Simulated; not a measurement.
# O on W(100): change of the work function, part 2 of 2

Aim: the work function of W(100) at several coverages of O (hollow site), and the dipole that each adsorbate carries.

Plane-wave DFT, PBE, built-in PAW.

So far, work function, upper face (eV): step 2 (the clean slab) 4.14; step 3 (46 atoms, coverage 0.111 ML, cell 3x3) 4.11; step 4 (21 atoms, coverage 0.25 ML, cell 2x2) 3.91.

### Step 5. Adsorbate added, k-mesh 6×6×1, coverage 0.5 ML

System of this step: W10O (O/W(100)). The cell holds 22 atoms: 20 W and 2 O. Its edges and angles: a = 6.320 Å, b = 6.320 Å, c = 24.957 Å, α = 90.0°, β = 90.0°, γ = 90.0°. Vacuum lies along c.

File input.yaml:

```yaml
crystal:
  lattice:
    - [6.32, 0.0, 0.0]
    - [0.0, 6.32, 0.0]
    - [0.0, 0.0, 24.9568283237]
  atoms:
    - { symbol: W, position: [0.0, 0.0, 0.3606227475] }
    - { symbol: W, position: [0.25, 0.25, 0.4239320743] }
    - { symbol: W, position: [0.0, 0.0, 0.4872080862] }
    - { symbol: W, position: [0.25, 0.25, 0.5531065786] }
    - { symbol: W, position: [0.0, 0.0, 0.6104223711] }
    - { symbol: W, position: [0.0, 0.5, 0.3606227475] }
    - { symbol: W, position: [0.25, 0.75, 0.4239320743] }
    - { symbol: W, position: [0.0, 0.5, 0.4872080862] }
    - { symbol: W, position: [0.25, 0.75, 0.5531065786] }
    - { symbol: W, position: [0.0, 0.5, 0.6104223711] }
    - { symbol: W, position: [0.5, 0.0, 0.3606227475] }
    - { symbol: W, position: [0.75, 0.25, 0.4239320743] }
    - { symbol: W, position: [0.5, 0.0, 0.4872080862] }
    - { symbol: W, position: [0.75, 0.25, 0.5531065786] }
    - { symbol: W, position: [0.5, 0.0, 0.6104223711] }
    - { symbol: W, position: [0.5, 0.5, 0.3606227475] }
    - { symbol: W, position: [0.75, 0.75, 0.4239320743] }
    - { symbol: W, position: [0.5, 0.5, 0.4872080862] }
    - { symbol: W, position: [0.75, 0.75, 0.5531065786] }
    - { symbol: W, position: [0.5, 0.5, 0.6104223711] }
    - { symbol: O, position: [0.25, 0.25, 0.6393772525] }
    - { symbol: O, position: [0.75, 0.75, 0.6393772525] }
kpoints:
  mp_grid: { grid: [6, 6, 1] }
hamiltonian:
  xc: pbe
scf:
  occupations: { method: fermi_dirac, width: 0.1 }
  convergence: { dr2_threshold: 1.0e-08 }
efield:
  axis: 3
  dipole_correction: true
  ramp_position: 0.97
  ramp_width: 0.06
relax:
  f_tol: 0.02
  max_steps: 60
  constraints: [{ sites: [0, 1, 5, 6, 10, 11, 15, 16] }]
output:
  dos: { projected: true, e_range: [-8, 4] }
  write_potential: true
  write_density: true
  volumetric_format: npy
  elf: true
```

Run with:

```bash
$ dft run input.yaml --threads 4 --pin off --max-ram 16384MiB --backend cpu --events-out ev --progress --plain --runs-dir out
```

Run time: 5.9 min. Hardware: 4 threads of Arm Neoverse V1, shared host; peak memory 4.2 GiB.

The steps of the relaxation:

| step | energy less that of the first step (eV) | largest force component (eV/Å) |
| --- | --- | --- |
| 1 | 0.0000 | 1.8160 |
| 2 | -0.2268 | 0.9153 |
| 3 | -0.3308 | 0.2124 |
| 4 | -0.3400 | 0.0988 |
| 5 | -0.3416 | 0.0061 |

Forces are held to the 16 operations that the run works with; a distortion that breaks them can't arise in this run.

The atoms that moved most (Å):

| atom | dx | dy | dz | length |
| --- | --- | --- | --- | --- |
| W5 | 0.000 | 0.000 | 0.102 | 0.102 |
| W10 | 0.000 | 0.000 | 0.102 | 0.102 |
| W15 | 0.000 | 0.000 | 0.102 | 0.102 |
| W20 | 0.000 | 0.000 | 0.102 | 0.102 |
| O21 | 0.000 | 0.000 | -0.089 | 0.089 |
| O22 | 0.000 | 0.000 | -0.089 | 0.089 |
| W19 | 0.000 | 0.000 | -0.083 | 0.083 |
| W4 | 0.000 | 0.000 | -0.083 | 0.083 |

The relaxed structure:

```xyz
22
Lattice="6.3200 0.0000 0.0000 0.0000 6.3200 0.0000 0.0000 0.0000 24.9568" Properties=species:S:1:pos:R:3
W     0.0000    0.0000    9.0000
W     1.5800    1.5800   10.5800
W     0.0000    0.0000   12.1665
W     1.5800    1.5800   13.7211
W     0.0000    0.0000   15.3365
W     0.0000    3.1600    9.0000
W     1.5800    4.7400   10.5800
W     0.0000    3.1600   12.1665
W     1.5800    4.7400   13.8259
W     0.0000    3.1600   15.3365
W     3.1600    0.0000    9.0000
W     4.7400    1.5800   10.5800
W     3.1600    0.0000   12.1665
W     4.7400    1.5800   13.8259
W     3.1600    0.0000   15.3365
W     3.1600    3.1600    9.0000
W     4.7400    4.7400   10.5800
W     3.1600    3.1600   12.1665
W     4.7400    4.7400   13.7211
W     3.1600    3.1600   15.3365
O     1.5800    1.5800   15.8682
O     4.7400    4.7400   15.8682
```

The relaxation took 5 steps and lowered the energy by 0.34 eV; the largest force on the free atoms ends at 0.0061 eV/Å.

The covered face has 3.60 eV, -0.54 eV against the clean one; the bare back face has moved by +0.01 eV, a measure of how thin the slab is.

### Step 6. Adsorbate added, k-mesh 12×12×1, coverage 1 ML

System of this step: W5O (O/W(100)). The cell holds 6 atoms: 5 W and 1 O. Its edges and angles: a = 3.160 Å, b = 3.160 Å, c = 24.957 Å, α = 90.0°, β = 90.0°, γ = 90.0°. Vacuum lies along c.

input.yaml, the sections that differ from step 5:

```yaml
crystal:
  lattice:
    - [3.16, 0.0, 0.0]
    - [0.0, 3.16, 0.0]
    - [0.0, 0.0, 24.9568283237]
  atoms:
    - { symbol: W, position: [0.0, 0.0, 0.3606227475] }
    - { symbol: W, position: [0.5, 0.5, 0.4239320743] }
    - { symbol: W, position: [0.0, 0.0, 0.4872080862] }
    - { symbol: W, position: [0.5, 0.5, 0.5531065786] }
    - { symbol: W, position: [0.0, 0.0, 0.6104223711] }
    - { symbol: O, position: [0.5, 0.5, 0.6393772525] }
kpoints:
  mp_grid: { grid: [12, 12, 1] }
relax:
  f_tol: 0.02
  max_steps: 60
  constraints: [{ sites: [0, 1] }]
output:
  write_potential: true
  write_density: true
  volumetric_format: npy
# hamiltonian, scf, efield: as in step 5
```

It took 43 s on 4 threads; peak memory 0.68 GiB; 2.7 min of CPU time.

Relaxation path:

| step | energy less that of the first step (eV) | largest force component (eV/Å) |
| --- | --- | --- |
| 1 | 0.0000 | 1.5831 |
| 2 | -0.0352 | 0.6466 |
| 3 | -0.0641 | 0.1396 |
| 4 | -0.0665 | 0.0207 |
| 5 | -0.0665 | 0.0007 |

Forces are held to the 8 operations that the run works with; a distortion that breaks them can't arise in this run.

The atoms that moved most (Å):

| atom | dx | dy | dz | length |
| --- | --- | --- | --- | --- |
| O6 | 0.000 | 0.000 | 0.072 | 0.072 |
| W5 | 0.000 | 0.000 | 0.057 | 0.057 |
| W4 | 0.000 | 0.000 | -0.034 | 0.034 |
| W3 | 0.000 | 0.000 | 0.019 | 0.019 |

Final coordinates:

```xyz
6
Lattice="3.1600 0.0000 0.0000 0.0000 3.1600 0.0000 0.0000 0.0000 24.9568" Properties=species:S:1:pos:R:3
W     0.0000    0.0000    9.0000
W     1.5800    1.5800   10.5800
W     0.0000    0.0000   12.1785
W     1.5800    1.5800   13.7697
W     0.0000    0.0000   15.2914
O     1.5800    1.5800   16.0292
```

The relaxation took 5 steps and lowered the energy by 0.067 eV; the largest force on the free atoms ends at 6.9e-4 eV/Å.

The covered face has 3.76 eV, -0.38 eV against the clean one; the bare back face has moved by +0.00 eV, a measure of how thin the slab is.

### Step 7. Work function against coverage

This step: plane-wave DFT, PBE, built-in PAW; work function against coverage.

The runs are now put side by side.

This step gave:

- work function of the clean face: 4.140 eV
- largest change of the work function: -0.5370 eV

Table of work function of the covered face by coverage:

| coverage (adsorbates/nm²) | work function of the covered face (eV) |
| --- | --- |
| 0.00 | 4.14 |
| 1.11 | 4.11 |
| 2.50 | 3.91 |
| 5.01 | 3.60 |
| 10.01 | 3.76 |

The dipole per adsorbate comes from the change of the cell's dipole. Coverage, by row:

| coverage (1/nm²) | coverage (ML) | work function (eV) | change (eV) | dipole per adsorbate, positive end outwards (debye) | mean height of the added atoms over the highest substrate atom (Å) |
| --- | --- | --- | --- | --- | --- |
| 1.113 | 0.1111 | 4.106 | -0.03436 | 0.077 | 0.6465 |
| 2.504 | 0.25 | 3.906 | -0.2344 | 0.259 | 0.6289 |
| 5.007 | 0.5 | 3.603 | -0.537 | 0.289 | 0.5317 |
| 10.01 | 1 | 3.763 | -0.377 | 0.1 | 0.7379 |

### Step 8. Outcome

| Quantity | Value |
| --- | --- |
| work function of the clean face | 4.14 eV |
| work function at 0.11 ML | 4.11 eV |
| work function at 0.25 ML | 3.91 eV |
| work function at 0.5 ML | 3.60 eV |
| work function at 1 ML | 3.76 eV |
| dipole per adsorbate at 0.11 ML, positive end outwards | 0.08 D |

What this shows: At the lowest coverage O changes the work function of W(100) by under 0.15 eV, within the error of so thin a slab; the largest change, -0.54 eV, comes at higher coverage. The work function passes a minimum near 0.5 ML among the coverages run and rises again. The slab has 5 layers, at the tabulated experimental lattice constant, one starting site was run, and quantum-size effects of a slab this thin can reach one or two tenths of an eV.

[Logs are printed without paths, hosts, clocks, repeated set-up lines and the standing remarks that a program may print on its own settings, such as how far it seeks lower states.]

[Hosts, paths, dates, database ids (printed as entryN), source tags and the programs' standing remarks are cut or masked in the printed files.]

[Maps of the electrostatic potential energy from the program leave out the sawtooth potential of an applied field or a dipole correction, so their vacuum need not be flat; planar profiles and work functions include it.]
